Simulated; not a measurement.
# Simulated STM of Cr(110)-(2x1)-La surface alloy

Wanted: filled- and empty-state images of Cr(110)-(2x1)-La surface alloy.

Main program and level: unnamed code; plane-wave DFT, PBE-D3(BJ), built-in PAW, in the first sound run; inputs show where later runs differ.

This is a report of a sequence of runs, with most program output left out.

## (1) Starting point

The cell holds 8 atoms: 7 Cr and 1 La. Cell: a = 4.988 Å, b = 2.494 Å, c = 24.497 Å, α = 90.0°, β = 90.0°, γ = 70.5°. Vacuum lies along c.

## (2) Relaxing the slab

The structure is relaxed first, because levels and dipoles at a surface follow the positions of the outer atoms.

Input file input.yaml:

```yaml
crystal:
  lattice:
    - [4.9883063258, 0.0, 0.0]
    - [0.8313843876, 2.3515101531, 0.0]
    - [0.0, 0.0, 24.4974025895]
  atoms:
    - { symbol: Cr, position: [0.0, 0.0, 0.3469755607] }
    - { symbol: Cr, position: [0.5, 0.0, 0.3469755607] }
    - { symbol: Cr, position: [0.25, 0.5, 0.4301054976] }
    - { symbol: Cr, position: [0.75, 0.5, 0.4301054976] }
    - { symbol: Cr, position: [0.0, 0.0, 0.5132354344] }
    - { symbol: Cr, position: [0.5, 0.0, 0.5132354344] }
    - { symbol: Cr, position: [0.25, 0.5, 0.5963653712] }
    - { symbol: La, position: [0.75, 0.5, 0.6530244393] }
kpoints:
  mp_grid: { grid: [6, 12, 1] }
hamiltonian:
  xc: pbe
  dispersion: d3bj
scf:
  occupations: { method: fermi_dirac, width: 0.1 }
  convergence: { dr2_threshold: 1.0e-08 }
efield:
  axis: 3
  dipole_correction: true
  ramp_position: 0.97
  ramp_width: 0.06
relax:
  f_tol: 0.015
  max_steps: 90
  constraints: [{ sites: [0, 1, 2, 3] }]
output:
  write_potential: true
  write_density: true
  volumetric_format: npy
```

Started as:

```console
dft run input.yaml --threads 4 --pin off --max-ram 6144MiB --backend cpu --events-out ev --progress --plain --runs-dir out
```

It took 75 s on 4 threads of Intel Xeon Platinum 8559C (Emerald Rapids), shared host; peak memory 1.1 GiB; 4.9 min of CPU time.

This run has no spin polarisation, although Cr can carry a moment.

Step by step:

```
step  energy less that of the first step (eV)  largest force component (eV/Å)
   1                                   0.0000                          1.2867
   2                                  -0.2570                          0.7773
   3                                  -0.4278                          0.4630
   4                                  -0.5170                          0.2060
   5                                  -0.5324                          0.1082
   6                                  -0.5340                          0.0191
   7                                  -0.5341                          0.0059
```

The run keeps the 2 symmetry operations that it works with, so distortions that break them were not tested.

The atoms that moved most (Å):

```
atom      dx      dy      dz  length
 La8   0.000   0.000  -0.690   0.690
 Cr7   0.000   0.000  -0.306   0.306
 Cr6   0.036   0.021  -0.084   0.093
 Cr5  -0.036  -0.021  -0.084   0.093
```

Numbers from this step:

- energy at zero smearing: -29891.5105 eV
- work function, upper face: 2.468 eV
- work function, lower face: 4.891 eV
- dipole along the normal: 0.1571 e·Å
- step between the vacuum levels: -2.423 eV

The relaxation took 7 steps and lowered the energy by 0.53 eV; the largest force on the free atoms ends at 0.0059 eV/Å.

The work function of the upper face is 2.47 eV.

## (3) Images and spectra

This step: plane-wave DFT, PBE-D3(BJ), built-in PAW; Tersoff-Hamann images.

In the Tersoff-Hamann model the current follows the density of the states between the Fermi level and the bias, at the tip's place. That density is a faint tail, so the mesh is dense, empty bands are added and converged tightly, and narrow windows give the spectrum.

Input file input.yaml:

```yaml
crystal:
  lattice:
    - [4.9883063258, 0.0, 0.0]
    - [0.8313843876, 2.3515101531, 0.0]
    - [0.0, 0.0, 24.4974025895]
  atoms:
    - { symbol: Cr, position: [0.0, 0.0, 0.3469755607] }
    - { symbol: Cr, position: [0.5, 0.0, 0.3469755607] }
    - { symbol: Cr, position: [0.25, 0.5, 0.4301054976] }
    - { symbol: Cr, position: [0.75, 0.5, 0.4301054976] }
    - { symbol: Cr, position: [-0.0057042597, -0.0089103107, 0.5098254987] }
    - { symbol: Cr, position: [0.5057042597, 0.0089103107, 0.5098254987] }
    - { symbol: Cr, position: [0.25, 0.5, 0.5838616232] }
    - { symbol: La, position: [0.75, 0.5, 0.6248629513] }
kpoints:
  mp_grid: { grid: [14, 26, 1] }
hamiltonian:
  xc: pbe
  dispersion: d3bj
scf:
  occupations: { method: fermi_dirac, width: 0.05 }
  convergence: { dr2_threshold: 1.0e-09 }
  n_extra_bands: 18
efield:
  axis: 3
  dipole_correction: true
  ramp_position: 0.97
  ramp_width: 0.06
output:
  band_densities:
    - { e_range: [-0.2, 0] }
    - { e_range: [-0.7, 0] }
    - { e_range: [-1.5, 0] }
    - { e_range: [0, 0.2] }
    - { e_range: [0, 0.7] }
    - { e_range: [0, 1.5] }
    - { e_range: [-2.0, -1.8] }
    - { e_range: [-1.8, -1.6] }
    - { e_range: [-1.6, -1.4] }
    - { e_range: [-1.4, -1.2] }
    - { e_range: [-1.2, -1.0] }
    - { e_range: [-1.0, -0.8] }
    - { e_range: [-0.8, -0.6] }
    - { e_range: [-0.6, -0.4] }
    - { e_range: [-0.4, -0.2] }
    - { e_range: [0.2, 0.4] }
    - { e_range: [0.4, 0.6] }
    - { e_range: [0.6, 0.8] }
    - { e_range: [0.8, 1.0] }
    - { e_range: [1.0, 1.2] }
    - { e_range: [1.2, 1.4] }
    - { e_range: [1.4, 1.6] }
    - { e_range: [1.6, 1.8] }
    - { e_range: [1.8, 2.0] }
  band_residual_tolerance: 0.0001
  dos: { projected: true, e_range: [-5, 4] }
  write_potential: true
  write_density: true
  volumetric_format: npy
```

The job ended after 2.5 min (4 threads; peak memory 3.7 GiB; 9.8 min of CPU time).

This step gave:

- energy at zero smearing: -29891.5052 eV
- work function, upper face: 2.420 eV
- work function, lower face: 4.901 eV
- dipole along the normal: 0.1608 e·Å
- decay constant at -0.2 V: 0.9134 Å⁻¹
- decay constant at -0.7 V: 0.9093 Å⁻¹
- decay constant at -1.5 V: 0.9182 Å⁻¹
- decay constant at +0.2 V: 0.6840 Å⁻¹
- decay constant at +0.7 V: 0.6714 Å⁻¹
- step between the vacuum levels: -2.481 eV

Tip height over the top atom over a1 and a2. Constant current at the density 2.100e-04 e/Å^3, sample bias +0.2 V.

Values in Å, 12 rows by 16 columns, each cell a mean:
```
3.50 3.44 3.39 3.35 3.34 3.35 3.38 3.43 3.49 3.55 3.59 3.62 3.63 3.62 3.60 3.56
3.50 3.45 3.40 3.36 3.34 3.35 3.38 3.43 3.49 3.54 3.58 3.61 3.63 3.62 3.60 3.56
3.50 3.45 3.40 3.37 3.35 3.35 3.38 3.42 3.48 3.53 3.57 3.60 3.62 3.61 3.59 3.56
3.50 3.45 3.41 3.37 3.35 3.36 3.39 3.43 3.48 3.53 3.57 3.60 3.61 3.60 3.59 3.55
3.49 3.45 3.40 3.37 3.36 3.37 3.39 3.43 3.49 3.53 3.57 3.59 3.60 3.59 3.57 3.54
3.49 3.44 3.40 3.37 3.36 3.37 3.40 3.44 3.49 3.53 3.57 3.59 3.60 3.59 3.57 3.53
3.48 3.43 3.39 3.37 3.36 3.38 3.41 3.45 3.50 3.54 3.58 3.59 3.60 3.59 3.56 3.53
3.47 3.43 3.39 3.36 3.36 3.37 3.41 3.46 3.51 3.55 3.58 3.60 3.60 3.59 3.56 3.52
3.47 3.42 3.38 3.35 3.35 3.37 3.41 3.46 3.51 3.56 3.59 3.61 3.61 3.60 3.57 3.53
3.47 3.42 3.37 3.35 3.34 3.36 3.40 3.45 3.51 3.56 3.60 3.62 3.62 3.61 3.58 3.53
3.48 3.42 3.38 3.34 3.34 3.36 3.39 3.45 3.51 3.56 3.60 3.62 3.63 3.62 3.59 3.54
3.49 3.43 3.38 3.35 3.33 3.35 3.39 3.44 3.50 3.56 3.60 3.62 3.63 3.62 3.59 3.55
```
Columns: a1 from 0 to 0.944; rows upwards: a2 from 0 to 0.944.

Tip height over the top atom over a1 and a2. Constant current at the density 1.281e-03 e/Å^3, sample bias +0.7 V.

Values in Å, 12 rows by 16 columns, each cell a mean:
```
3.50 3.43 3.36 3.31 3.29 3.30 3.35 3.42 3.50 3.56 3.62 3.65 3.66 3.65 3.62 3.57
3.51 3.44 3.37 3.31 3.29 3.30 3.34 3.41 3.49 3.55 3.60 3.64 3.65 3.65 3.62 3.57
3.51 3.44 3.37 3.32 3.30 3.30 3.34 3.40 3.48 3.54 3.59 3.63 3.64 3.64 3.61 3.57
3.50 3.44 3.37 3.32 3.30 3.31 3.35 3.40 3.47 3.53 3.58 3.62 3.63 3.63 3.60 3.56
3.49 3.43 3.37 3.33 3.31 3.32 3.36 3.41 3.48 3.53 3.58 3.61 3.62 3.61 3.59 3.55
3.48 3.42 3.36 3.32 3.31 3.32 3.36 3.42 3.49 3.54 3.58 3.61 3.61 3.61 3.58 3.54
3.47 3.41 3.35 3.32 3.31 3.33 3.37 3.43 3.50 3.55 3.59 3.61 3.62 3.60 3.57 3.53
3.46 3.40 3.35 3.31 3.30 3.33 3.38 3.44 3.51 3.56 3.60 3.62 3.62 3.61 3.58 3.53
3.46 3.40 3.34 3.30 3.30 3.33 3.38 3.44 3.52 3.57 3.61 3.64 3.64 3.62 3.58 3.53
3.47 3.40 3.34 3.30 3.29 3.32 3.38 3.44 3.52 3.58 3.62 3.65 3.65 3.63 3.60 3.54
3.48 3.41 3.34 3.30 3.29 3.31 3.37 3.44 3.52 3.58 3.63 3.65 3.66 3.64 3.61 3.56
3.49 3.42 3.35 3.30 3.28 3.31 3.36 3.43 3.51 3.57 3.62 3.65 3.66 3.65 3.62 3.57
```
Columns: a1 from 0 to 0.944; rows upwards: a2 from 0 to 0.944.

Tip height over the top atom over a1 and a2. Constant current at the density 3.473e-05 e/Å^3, sample bias -0.2 V.

Values in Å, 12 rows by 16 columns, each cell a mean:
```
3.52 3.50 3.48 3.46 3.45 3.45 3.46 3.47 3.49 3.51 3.53 3.54 3.55 3.55 3.55 3.53
3.52 3.51 3.49 3.47 3.46 3.46 3.46 3.47 3.48 3.50 3.51 3.53 3.54 3.55 3.55 3.54
3.53 3.51 3.50 3.48 3.47 3.47 3.46 3.47 3.47 3.48 3.49 3.51 3.52 3.53 3.54 3.54
3.53 3.52 3.50 3.49 3.48 3.48 3.47 3.47 3.47 3.48 3.48 3.49 3.51 3.52 3.53 3.53
3.52 3.51 3.50 3.50 3.49 3.49 3.49 3.49 3.48 3.48 3.48 3.48 3.49 3.50 3.51 3.51
3.50 3.50 3.50 3.50 3.49 3.49 3.50 3.50 3.50 3.49 3.49 3.48 3.48 3.49 3.49 3.50
3.49 3.49 3.49 3.49 3.49 3.50 3.50 3.51 3.51 3.51 3.50 3.49 3.48 3.48 3.48 3.48
3.48 3.48 3.48 3.48 3.49 3.50 3.51 3.52 3.52 3.52 3.52 3.51 3.50 3.49 3.48 3.48
3.47 3.47 3.47 3.47 3.48 3.49 3.50 3.52 3.53 3.54 3.54 3.53 3.52 3.50 3.49 3.48
3.47 3.46 3.46 3.46 3.47 3.48 3.49 3.51 3.53 3.54 3.55 3.54 3.53 3.52 3.50 3.49
3.49 3.47 3.46 3.45 3.46 3.47 3.48 3.50 3.52 3.54 3.55 3.55 3.55 3.54 3.52 3.51
3.50 3.48 3.46 3.45 3.45 3.46 3.47 3.49 3.51 3.53 3.54 3.55 3.55 3.55 3.54 3.52
```
Columns: a1 from 0 to 0.944; rows upwards: a2 from 0 to 0.944.

Tip height over the top atom over a1 and a2. Constant current at the density 3.241e-04 e/Å^3, sample bias -1.5 V.

Ten even steps from '0' (3.472 Å) to '9' (3.532 Å):
```
642100012467899987
643100012356889998
653210012345688998
754211112234678888
654321112234466787
654322222233445677
654322223333344566
544332333443334455
444333344444433444
433323344555443334
332222345666544333
222222345677654433
221112345678766443
221111245788887643
321001235689988654
321000134689998865
421000124678999876
531000013568999986
```
Columns: a1 from 0 to 0.944; rows upwards: a2 from 0 to 0.944.

Density over a1 and a2. Constant height 3.5 Å over the top atom, sample bias -0.2 V.

Ten even steps from '_' (3.19 × 1e-5 e/Å³) to '@' (3.84 × 1e-5 e/Å³):
```
++--::..______..::--++##%%@@@@@@%%##
**==--..________..::==**##%%@@@@@@%%
##++--::..______..::--==**##%%@@@@%%
##**==--....____....::--++**##%%%%%%
##**==--::..........::::--++**####%%
##**++==--::::::..::::::----++****##
**++++==----::::::::::::::----==++**
++++====--------------::::::----==++
======--------========--::::::::--==
------------====++++++==----::::::--
::::::::----==++++****++==----::::::
::..::::::--==++**####****++----::::
..........::--==**##%%####**++--::::
....____....--==**##%%%%%%##**++--::
::..______..::--++##%%@@@@%%##**==--
::..________..--==**%%@@@@@@%%##**==
--::..______..::--++##%%@@@@@@%%##++
==--..________..--==**%%@@@@@@@@%%**
```
Columns: a1 from 0 to 0.944; rows upwards: a2 from 0 to 0.944.

Table of local density of states 4 A over the top atom by energy, zero at the Fermi level; values in e/(Å³ eV):

```
energy (eV)  mean over the cell  over La (atom 8)  over Cr (atom 7)
      -1.90              4.6e-5            4.2e-5            4.8e-5
      -1.70              1.1e-4            9.6e-5            1.2e-4
      -1.50              4.7e-5            4.4e-5            5.0e-5
      -1.30              1.1e-4            1.1e-4            1.1e-4
      -1.10              7.4e-5            7.3e-5            7.3e-5
      -0.90              9.1e-5            9.6e-5            8.6e-5
      -0.70              1.2e-4            1.2e-4            1.2e-4
      -0.50              1.1e-4            1.2e-4            1.0e-4
      -0.30              5.2e-5            4.2e-5            6.0e-5
      -0.10              7.0e-5            7.0e-5            6.8e-5
       0.10              5.4e-4            6.0e-4            4.8e-4
       0.30              8.2e-4            8.9e-4            7.4e-4
       0.50              7.6e-4            8.7e-4            6.4e-4
       0.70             0.00230           0.00271           0.00191
       0.90             0.00231           0.00273           0.00191
       1.10             0.00468           0.00573           0.00368
       1.30             0.00301           0.00411           0.00197
```

States from 0 to 0.2 eV. Planar mean of the window's density against height over the top atom:

```
height over the top atom (Å)  planar mean of the window's density (e/Å³)
                        1.50                                     0.00267
                        1.75                                     0.00195
                        2.00                                     0.00143
                        2.25                                     0.00105
                        2.50                                      7.6e-4
                        2.75                                      5.6e-4
                        3.00                                      4.0e-4
                        3.25                                      2.9e-4
                        3.50                                      2.1e-4
                        3.75                                      1.5e-4
                        4.00                                      1.1e-4
                        4.25                                      7.6e-5
                        4.50                                      5.3e-5
                        4.75                                      3.7e-5
                        5.00                                      2.6e-5
                        5.25                                      1.8e-5
                        5.50                                      1.2e-5
                        5.75                                      8.5e-6
                        6.00                                      5.8e-6
                        6.25                                      3.9e-6
                        6.50                                      2.7e-6
                        6.75                                      1.8e-6
                        7.00                                      1.2e-6
                        7.25                                      8.2e-7
```

Projected DOS per atom over height of the atomic layer and energy from the Fermi level. Layers: Cr2 Cr2 Cr2 Cr La from below.

Ten even steps from '0' (0.07 states/eV) to '9' (3.01 states/eV), each cell a mean:
```
99956
89766
66555
64355
42343
41232
52233
52242
84452
64573
65594
56553
47642
24543
22332
34321
15321
14310
14310
01100
00000
00000
```
Columns: height of the atomic layer (Å) from 8.5 to 15.3 (not evenly spaced); rows upwards: energy from the Fermi level (eV) from -4.97 to 1.4.

Band density in the ca plane at fractional y = 0.500, with atoms of Cr and La within 0.2 Å of it.

Ten steps, logarithmic in the rise over the least value, from '0' (0.00 Å⁻³) to '9' (0.21 Å⁻³), each cell a mean:
```
23444322233321222211234443210000000000000000
22344332356532112111123443210000000000000000
22333322468752111111234553210000000000000000
22333322468742111111234553210000000000000000
22344322356532112111123443210000000000000000
23444322233321222211234443210000000000000000
23444322223211222222344433210000000000000000
23344322244432222224665432210000000000000000
22333333467742211136886432210000000000000000
12333333478852111147997532110000000000000000
22333333467642211136886432210000000000000000
23344322234422222223665432210000000000000000
23444322222211222222344433210000000000000000
```
Columns run along c (16.0 Å, from fractional 0.28 to 0.93 of the cell), rows up along a (5.0 Å). Atoms in or near the plane, at fractional coordinates: Cr at (0.43, 0.25), Cr at (0.43, 0.75), Cr at (0.58, 0.25), La at (0.62, 0.75).

Band density in the ca plane at fractional y = 0.500, with atoms of Cr and La within 0.2 Å of it.

Ten steps, logarithmic in the rise over the least value, from '0' (0.00 × 1e-1 Å⁻³) to '9' (8.02 × 1e-1 Å⁻³), each cell a mean:
```
23444322223322222221234443210000000000000000
12344322356532222221123443210000000000000000
12333323478753222221234553210000000000000000
12333323478753222221224543210000000000000000
12344322346532222221123443210000000000000000
23444322223322222221234443210000000000000000
23444322222211222222444443210000000000000000
12344322234422222223665433210000000000000000
12333322357642212336886432210000000000000000
12333322478752112347997532110000000000000000
12333322357642212336886432210000000000000000
12344322234322222223665433210000000000000000
23444322222211222222344443210000000000000000
```
Columns run along c (16.0 Å, from fractional 0.28 to 0.93 of the cell), rows up along a (5.0 Å). Atoms in or near the plane, at fractional coordinates: Cr at (0.43, 0.25), Cr at (0.43, 0.75), Cr at (0.58, 0.25), La at (0.62, 0.75).

Band density in the ca plane at fractional y = 0.500, with atoms of Cr and La within 0.2 Å of it.

Ten steps, logarithmic in the rise over the least value, from '0' (0.0 Å⁻³) to '9' (2.0 Å⁻³), each cell a mean:
```
12344432234322233222233332210000000000000000
12344322356533233221123333210000000000000000
12333223478853222221123443210000000000000000
12333223478753222221123443210000000000000000
12344322356533233221123333210000000000000000
12344432234322233222233332210000000000000000
12344432223322233322344332110000000000000000
12344332245433222334565332110000000000000000
12333322467743222346886422110000000000000000
12333223579853222347997422110000000000000000
12333322467743222346886422110000000000000000
12344332235432222334564332110000000000000000
12344432223322233322334332110000000000000000
```
Columns run along c (16.0 Å, from fractional 0.28 to 0.93 of the cell), rows up along a (5.0 Å). Atoms in or near the plane, at fractional coordinates: Cr at (0.43, 0.25), Cr at (0.43, 0.75), Cr at (0.58, 0.25), La at (0.62, 0.75).

By hand: a state at energy E under a flat barrier decays with κ = 0.512 √(barrier in eV) Å⁻¹. For the window at +0.2 V the mean barrier is 2.42 − (+0.10) = 2.32 eV, so κ = 0.78 Å⁻¹ for states at the zone centre; the fit gives 0.68 Å⁻¹. It is smaller, as where the barrier has not reached its full height so near the surface.

Over the biases and setpoints the corrugation runs from 0.051 to 0.38 Å.

(Continued in part 2 of 2.)

[Logs are printed without paths, hosts, clocks, repeated set-up lines and the standing remarks that a program may print on its own settings, such as how far it seeks lower states.]

[Hosts, paths, dates, database ids (printed as entryN), source tags and the programs' standing remarks are cut or masked in the printed files.]
